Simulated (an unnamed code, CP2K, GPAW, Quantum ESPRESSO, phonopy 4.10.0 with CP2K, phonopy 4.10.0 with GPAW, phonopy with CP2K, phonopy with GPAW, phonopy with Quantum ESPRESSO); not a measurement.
# ZnH2 (P-3m1): frozen phonons in the unit cell, part 2 of 2

Aim: the zone-centre modes of ZnH2 (P-3m1) from the forces on displaced atoms, in more than one program.

Quantum ESPRESSO 7.5; DFT LDA, plane waves, GBRV ultrasoft pseudopotentials (first level; the others are named where they enter).

So far, highest optical zone-centre mode (no LO-TO term) (cm⁻¹): step 5 (from forces to phonons, Quantum ESPRESSO LDA (own cell)) 1158.

The structure was built from a prototype and need not be the compound's stable phase.

## Step 8: From forces to phonons, GPAW LDA (own cell)

Level of this step: DFT LDA, scalar-relativistic, plane waves, GPAW PAW setups (phonopy 4.10.0 with GPAW).

phonons.py

```python
import numpy as np
import phonopy

ph = phonopy.load('phonopy_disp.yaml', produce_fc=False, is_nac=False)
f = np.load('forces.npy')
ph.forces = f - f.mean(axis=1, keepdims=True)
ph.produce_force_constants()
ph.symmetrize_force_constants()
ph.run_qpoints([[0, 0, 0]])
print('THz', np.round(ph.qpoints.frequencies[0], 3))
ph.set_irreps([0, 0, 0], degeneracy_tolerance=0.05)
ph.show_irreps()
```

The run is started by

```
> python phonons.py
```

The log of the run:

```text
THz [-0.    -0.     0.    13.162 13.162 28.455 30.17  30.17  34.889]

-------------------------------
  Irreducible representations
-------------------------------
q-point: [0. 0. 0.]
Point group: -3m
Point group at q-point: -3m

Original rotation matrices:

     1         2         3         4         5         6
 --------  --------  --------  --------  --------  --------
  1  0  0  -1  0  0   0 -1  0   0  1  0  -1  1  0   1 -1  0
  0  1  0   0 -1  0   1 -1  0  -1  1  0  -1  0  0   1  0  0
  0  0  1   0  0 -1   0  0  1   0  0 -1   0  0  1   0  0 -1

     7         8         9        10        11        12
 --------  --------  --------  --------  --------  --------
  0  1  0   0 -1  0   1 -1  0  -1  1  0  -1  0  0   1  0  0
  1  0  0  -1  0  0   0 -1  0   0  1  0  -1  1  0   1 -1  0
  0  0 -1   0  0  1   0  0 -1   0  0  1   0  0 -1   0  0  1

Transformation matrix:

 1.000  0.000  0.000
 0.000  1.000  0.000
 0.000  0.000  1.000

Rotation matrices after transformation matrix:

     E         i        C3        S6        C3        S6
 --------  --------  --------  --------  --------  --------
  1  0  0  -1  0  0   0 -1  0   0  1  0  -1  1  0   1 -1  0
  0  1  0   0 -1  0   1 -1  0  -1  1  0  -1  0  0   1  0  0
  0  0  1   0  0 -1   0  0  1   0  0 -1   0  0  1   0  0 -1

    C2'       sgd       C2'       sgd       C2'       sgd
 --------  --------  --------  --------  --------  --------
  0  1  0   0 -1  0   1 -1  0  -1  1  0  -1  0  0   1  0  0
  1  0  0  -1  0  0   0 -1  0   0  1  0  -1  1  0   1 -1  0
  0  0 -1   0  0  1   0  0 -1   0  0  1   0  0 -1   0  0  1

Character table:

  1 (  -0.000): Not found. Try adjusting tolerance value in IRREPS.
    ( 3,   0.0) ( 3, 180.0) ( 0,   0.0) ( 0,   0.0) ( 0,   0.0) ( 0,   0.0)
    ( 1, 180.0) ( 1,   0.0) ( 1, 180.0) ( 1,   0.0) ( 1, 180.0) ( 1,   0.0)

  4 (  13.162): Eu
    ( 2,   0.0) ( 2, 180.0) ( 1, 180.0) ( 1,   0.0) ( 1, 180.0) ( 1,   0.0)
    ( 0,   0.0) ( 0,   0.0) ( 0,   0.0) ( 0,   0.0) ( 0,   0.0) ( 0,   0.0)

  6 (  28.455): A2u
    ( 1,   0.0) ( 1, 180.0) ( 1,   0.0) ( 1, 180.0) ( 1,   0.0) ( 1, 180.0)
    ( 1, 180.0) ( 1,   0.0) ( 1, 180.0) ( 1,   0.0) ( 1, 180.0) ( 1,   0.0)

  7 (  30.170): Eg
    ( 2,   0.0) ( 2,   0.0) ( 1, 180.0) ( 1, 180.0) ( 1, 180.0) ( 1, 180.0)
    ( 0,   0.0) ( 0,   0.0) ( 0,   0.0) ( 0,   0.0) ( 0,   0.0) ( 0,   0.0)

  9 (  34.889): A1g
    ( 1,   0.0) ( 1,   0.0) ( 1,   0.0) ( 1,   0.0) ( 1,   0.0) ( 1,   0.0)
    ( 1,   0.0) ( 1,   0.0) ( 1,   0.0) ( 1,   0.0) ( 1,   0.0) ( 1,   0.0)
```

Worked out from the results:

- highest optical zone-centre mode (no LO-TO term): 1164 cm⁻¹
- lowest optical zone-centre mode: 439.0 cm⁻¹

No LO-TO term; unit eigenvectors of the mass-weighted matrix. The modes at Γ (shares of kinetic energy by element, %):

```csv
mode,frequency (cm⁻¹),Zn %,H %
1,0.0,97,3
2,0.0,97,3
3,0.0,97,3
4,439.0,3,97
5,439.0,3,97
6,949.2,3,97
7,1006.4,0,100
8,1006.4,0,100
9,1163.8,0,100
```

The highest optical mode goes from 1158 cm⁻¹ in the first level to 1164 cm⁻¹, in a cell 0.5 % smaller, which alone would push it that way.

## Step 9: The two compared: Quantum ESPRESSO LDA GBRV ultrasoft 45 (own cell) and GPAW LDA 650 (own cell)

Modes are matched by rank at each shared wavevector, so modes of unlike symmetry can be paired where their order differs.

Numbers from this step:

* root-mean-square difference: 4.83 cm⁻¹
* largest difference: 6.32 cm⁻¹

Mode numbers are those of the first run; the acoustic modes at Γ are left out. Frequencies side by side, by row:

```csv
q (reciprocal lattice),mode,Quantum ESPRESSO LDA GBRV ultrasoft 45 (own cell) (cm⁻¹),GPAW LDA 650 (own cell) (cm⁻¹)
0 0 0,4,435.6,439
0 0 0,5,435.6,439
0 0 0,6,946.8,949.2
0 0 0,7,1000,1006
0 0 0,8,1000,1006
0 0 0,9,1158,1164
```

The largest difference on the solved modes is 6.3 cm⁻¹, 0.55 % of the first level's highest frequency, between 1000 and 1006 cm⁻¹ as paired by rank.

## Step 10: Atoms to rest in the given cell, CP2K LDA DZVP-MOLOPT-SR-GTH

The cell is kept, and the atoms are brought to rest at this level, so that the force constants belong to its own geometry. Gaussian orbitals (DZVP-MOLOPT-SR-GTH) carry the states and a plane-wave grid the density; both limit the forces.

This step: DFT LDA, Gaussian and plane waves, DZVP-MOLOPT-SR-GTH basis, GTH pseudopotentials (CP2K 2026.2).

relax.py

```python
import os
import numpy as np
from ase.io import read, write
from ase.units import Rydberg
from ase.calculators.cp2k import CP2K
from ase.constraints import FixSymmetry
from ase.optimize import BFGS

INP = '''&FORCE_EVAL
 &DFT
  &XC
   &XC_FUNCTIONAL PADE
   &END
  &END
  &MGRID
   REL_CUTOFF 60
  &END
  &QS
   EPS_DEFAULT 1E-12
  &END
  &KPOINTS
   SCHEME MONKHORST-PACK 9 9 6
   GAMMA_CENTERED T
  &END
  &SCF
   EPS_SCF 2E-8
   SCF_GUESS ATOMIC
   ADDED_MOS 8
   &DIAGONALIZATION
   &END
   &MIXING
    METHOD BROYDEN_MIXING
    ALPHA 0.2
    NBUFFER 10
   &END
   &SMEAR
    METHOD FERMI_DIRAC
    ELECTRONIC_TEMPERATURE 300
   &END
  &END
 &END
&END'''

def calculator(label):
    return CP2K(command='mpirun -n 4 cp2k.psmp -s', label=label, xc=None, basis_set='DZVP-MOLOPT-SR-GTH', basis_set_file='BASIS_MOLOPT',
                potential_file='GTH_POTENTIALS', pseudo_potential='GTH-PADE', cutoff=1200 * Rydberg, max_scf=200,
                stress_tensor=False, print_level='MEDIUM', inp=INP)

atoms = read('POSCAR')
atoms.set_constraint(FixSymmetry(atoms, symprec=1e-3))
atoms.calc = calculator('relax')
opt = BFGS(atoms, trajectory='relax.traj')
if not opt.run(fmax=0.002, steps=80):
    raise RuntimeError('relaxation not converged')
print('cell', atoms.cell.cellpar().round(4), 'volume per atom', round(atoms.get_volume() / len(atoms), 4))
```

POSCAR

```
Zn H 
 1.0000000000000000
     2.7055165965587036    0.0000000000000000    0.0000000000000000
    -1.3527582982793520    2.3430461029802507    0.0000000000000000
     0.0000000000000000    0.0000000000000000    4.1278768999999995
 Zn  H  
   1   2
Direct
  0.0000000000000000  0.0000000000000000  0.0000000000000000
  0.3333333333333333  0.6666666666666666  0.2387674000000000
  0.6666666666666666  0.3333333333333333  0.7612326000000000
```

The run is started by

```
> python relax.py
```

The log of the run:

```text
[clock times left out]
Step          Energy          fmax
BFGS:    0    -1675.904980        0.005636
BFGS:    1    -1675.904981        0.005218
BFGS:    2    -1675.904986        0.000003
cell [  2.7055   2.7055   4.1279  90.      90.     120.    ] volume per atom 8.7224
```

No atom moved by 0.005 Å in the relaxation.

Worked out from the results:

```yaml
volume_per_atom: 8.722 Å³
```

The free energy falls by 0.0 meV an atom, and the optimiser's largest gradient ends at 3.0e-6 eV/Å.

## Step 11: Displaced cells, CP2K LDA DZVP-MOLOPT-SR-GTH

forces.py

```python
import os
import numpy as np
from ase.io import read, write
from ase.units import Rydberg
from ase.calculators.cp2k import CP2K
from glob import glob

INP = '''&FORCE_EVAL
 &DFT
  &XC
   &XC_FUNCTIONAL PADE
   &END
  &END
  &MGRID
   REL_CUTOFF 60
  &END
  &QS
   EPS_DEFAULT 1E-12
  &END
  &KPOINTS
   SCHEME MONKHORST-PACK 9 9 6
   GAMMA_CENTERED T
  &END
  &SCF
   EPS_SCF 2E-8
   SCF_GUESS ATOMIC
   ADDED_MOS 8
   &DIAGONALIZATION
   &END
   &MIXING
    METHOD BROYDEN_MIXING
    ALPHA 0.2
    NBUFFER 10
   &END
   &SMEAR
    METHOD FERMI_DIRAC
    ELECTRONIC_TEMPERATURE 300
   &END
  &END
 &END
&END'''

def calculator(label):
    return CP2K(command='mpirun -n 4 cp2k.psmp -s', label=label, xc=None, basis_set='DZVP-MOLOPT-SR-GTH', basis_set_file='BASIS_MOLOPT',
                potential_file='GTH_POTENTIALS', pseudo_potential='GTH-PADE', cutoff=1200 * Rydberg, max_scf=200,
                stress_tensor=False, print_level='MEDIUM', inp=INP)

forces = []
for name in sorted(glob('POSCAR-*')):
    atoms = read(name, format='vasp')
    atoms.calc = calculator(name.replace('POSCAR', 'disp'))
    forces.append(atoms.get_forces())
    print(name, 'energy', round(atoms.get_potential_energy(), 6), 'eV  largest force', round(float(abs(forces[-1]).max()), 5), 'eV/A', flush=True)
    atoms.calc.close()
np.save('forces.npy', np.array(forces))
```

POSCAR: that of step 10 with these lines changed.

```diff
@@ -9,3 +9,3 @@
   0.0000000000000000  0.0000000000000000  0.0000000000000000
-  0.3333333333333333  0.6666666666666666  0.2387674000000000
-  0.6666666666666666  0.3333333333333333  0.7612326000000000
+  0.3333333333333333  0.6666666666666666  0.2390305000000000
+  0.6666666666666666  0.3333333333333333  0.7609695000000000
```

displace.py

```python
import phonopy
from phonopy.interface.calculator import read_crystal_structure, write_supercells_with_displacements

cell, info = read_crystal_structure('POSCAR', interface_mode='vasp')
ph = phonopy.Phonopy(cell, supercell_matrix=[1, 1, 1], primitive_matrix='P')
ph.generate_displacements(distance=0.01)
write_supercells_with_displacements('vasp', ph.supercell, ph.supercells_with_displacements)
ph.save('phonopy_disp.yaml')
print(len(ph.supercells_with_displacements), 'displaced supercells of', len(ph.supercell), 'atoms')
```

The run is started by

```
> python displace.py
> python forces.py
```

The log of the run:

```text
POSCAR-001 energy -1675.90473 eV  largest force 0.057 eV/A
POSCAR-002 energy -1675.904804 eV  largest force 0.03577 eV/A
POSCAR-003 energy -1675.904802 eV  largest force 0.03618 eV/A
```

Worked out from the results:

| Property | Result |
| --- | --- |
| net force left over, by displaced cell | 1.90e-4, 0, 0 eV/Å |

The largest force components lie between 0.036 and 0.057 eV/Å.

## Step 12: From forces to phonons, CP2K LDA DZVP-MOLOPT-SR-GTH

phonons.py is that of step 8.

The run is started by

```
> python phonons.py
```

The log of the run:

```text
THz [ 0.     0.     0.    12.343 12.343 29.211 30.142 30.142 35.455]

-------------------------------
  Irreducible representations
-------------------------------
q-point: [0. 0. 0.]
Point group: -3m
Point group at q-point: -3m

Original rotation matrices:

     1         2         3         4         5         6
 --------  --------  --------  --------  --------  --------
  1  0  0  -1  0  0   0 -1  0   0  1  0  -1  1  0   1 -1  0
  0  1  0   0 -1  0   1 -1  0  -1  1  0  -1  0  0   1  0  0
  0  0  1   0  0 -1   0  0  1   0  0 -1   0  0  1   0  0 -1

     7         8         9        10        11        12
 --------  --------  --------  --------  --------  --------
[...]
Transformation matrix:

 1.000  0.000  0.000
 0.000  1.000  0.000
 0.000  0.000  1.000

Rotation matrices after transformation matrix:

     E         i        C3        S6        C3        S6
 --------  --------  --------  --------  --------  --------
[...]
C2'       sgd       C2'       sgd       C2'       sgd
 --------  --------  --------  --------  --------  --------
[...]
1  0  0  -1  0  0   0 -1  0   0  1  0  -1  1  0   1 -1  0
  0  0 -1   0  0  1   0  0 -1   0  0  1   0  0 -1   0  0  1

Character table:

  1 (  -0.000): Not found. Try adjusting tolerance value in IRREPS.
    ( 3,   0.0) ( 3, 180.0) ( 0,   0.0) ( 0,   0.0) ( 0,   0.0) ( 0,   0.0)
    ( 1, 180.0) ( 1,   0.0) ( 1, 180.0) ( 1,   0.0) ( 1, 180.0) ( 1,   0.0)

  4 (  12.343): Eu
    ( 2,   0.0) ( 2, 180.0) ( 1, 180.0) ( 1,   0.0) ( 1, 180.0) ( 1,   0.0)
[...]
6 (  29.211): A2u
[...]
7 (  30.142): Eg
[...]
9 (  35.455): A1g
    ( 1,   0.0) ( 1,   0.0) ( 1,   0.0) ( 1,   0.0) ( 1,   0.0) ( 1,   0.0)
    ( 1,   0.0) ( 1,   0.0) ( 1,   0.0) ( 1,   0.0) ( 1,   0.0) ( 1,   0.0)
```

Worked out from the results:

* highest optical zone-centre mode (no LO-TO term): 1183 cm⁻¹
* lowest optical zone-centre mode: 411.7 cm⁻¹

No LO-TO term; unit eigenvectors of the mass-weighted matrix. Modes at Γ, with each element's share of the kinetic energy:

```csv
mode,frequency (cm⁻¹),Zn %,H %
1,0.0,97,3
2,0.0,97,3
3,0.0,97,3
4,411.7,3,97
5,411.7,3,97
6,974.4,3,97
7,1005.4,0,100
8,1005.4,0,100
9,1182.6,0,100
```

Displacements in mode 4 (411.7 cm⁻¹), the largest set to 1:
```
Zn1  0.00 -0.03  0.00
H2   0.00  1.00  0.00
H3   0.00  1.00  0.00
```

Displacements in mode 7 (1005.4 cm⁻¹), the largest set to 1:
```
Zn1  0.00  0.00  0.00
H2   0.02  1.00  0.00
H3  -0.02 -1.00  0.00
```

The highest optical mode goes from 1158 cm⁻¹ in the first level to 1183 cm⁻¹ in the same cell.

## Step 13: The two compared: Quantum ESPRESSO LDA GBRV ultrasoft 45 (own cell) and CP2K LDA DZVP-MOLOPT-SR-GTH 1200

Modes are paired by rank here, not by symmetry.

Numbers from this step:

```yaml
root_mean_square_difference: 20.67 cm⁻¹
largest_difference: 27.61 cm⁻¹
```

Mode numbers are those of the first run; the acoustic modes at Γ are left out. Frequencies side by side, by row:

```csv
q (reciprocal lattice),mode,Quantum ESPRESSO LDA GBRV ultrasoft 45 (own cell) (cm⁻¹),CP2K LDA DZVP-MOLOPT-SR-GTH 1200 (cm⁻¹)
0 0 0,4,435.6,411.7
0 0 0,5,435.6,411.7
0 0 0,6,946.8,974.4
0 0 0,7,1000,1005
0 0 0,8,1000,1005
0 0 0,9,1158,1183
```

The largest difference on the solved modes is 27.6 cm⁻¹, 2.4 % of the first level's highest frequency, between 947 and 974 cm⁻¹ as paired by rank.

## Step 14: The ladder

Results are set side by side.

Optical modes at the zone centre, no LO-TO term. Levels:

```csv
level,volume (Å³/atom),highest (cm⁻¹),median (cm⁻¹),lowest optical (cm⁻¹),imaginary modes
Quantum ESPRESSO LDA GBRV ultrasoft 45 (own cell),8.722,1158,973.4,435.6,0
GPAW LDA 650 (own cell),8.675,1164,977.8,439,0
CP2K LDA DZVP-MOLOPT-SR-GTH 1200,8.722,1183,989.9,411.7,0
```

The highest mode spans 1158.2 to 1182.6 cm⁻¹ over the rows.

## Step 15: What came out

```yaml
space_group_after_relaxation: P-3m1
highest_and_lowest_optical_mode_quantum_espresso_lda_gbrv_ultrasoft_45_own_cell: 1158 and 436 cm⁻¹
highest_and_lowest_optical_mode_gpaw_lda_650_own_cell: 1164 and 439 cm⁻¹
highest_and_lowest_optical_mode_cp2k_lda_dzvp_molopt_sr_gth_1200: 1183 and 412 cm⁻¹
highest_optical_zone_centre_mode_no_lo_to_term_first_level: 1158 cm⁻¹
```

With Quantum ESPRESSO LDA the optical modes of ZnH2 at the zone centre run from 436 to 1158 cm⁻¹, so it is stable at Γ. Without the LO-TO term the highest polar mode is the transverse one. In the first level's cell, CP2K LDA DZVP-MOLOPT-SR-GTH 1200 misses Quantum ESPRESSO LDA GBRV ultrasoft 45 by 1.8 % of its highest frequency (root mean square). Each in its own relaxed cell, GPAW LDA 650 misses Quantum ESPRESSO LDA GBRV ultrasoft 45 by 0.42 % of its highest frequency (root mean square). GPAW LDA 650 (own cell) and CP2K LDA DZVP-MOLOPT-SR-GTH 1200 stand 1.8 % apart by the same measure. Where modes are paired by rank, a crossing of modes can hide larger changes than these shares show. No row of the table has an imaginary mode at the zone centre; other wavevectors were not solved. No LO-TO term was added to the displaced-cell results, so polar modes near Γ lack their splitting. These are harmonic frequencies at zero temperature: anharmonic shifts and linewidths and thermal expansion are left out. The unnamed code's run uses PAW files made for PBE under another functional. The structure is a hypothetical one, built on a prototype.

[Host names and launcher messages were left out of these logs when they were recorded.]

[Logs are printed without paths, hosts, clocks, repeated set-up lines and the standing remarks that a program may print on its own settings, such as how far it seeks lower states.]

[Hosts, paths, dates, database ids (printed as entryN), source tags and the programs' standing remarks are cut or masked in the printed files.]
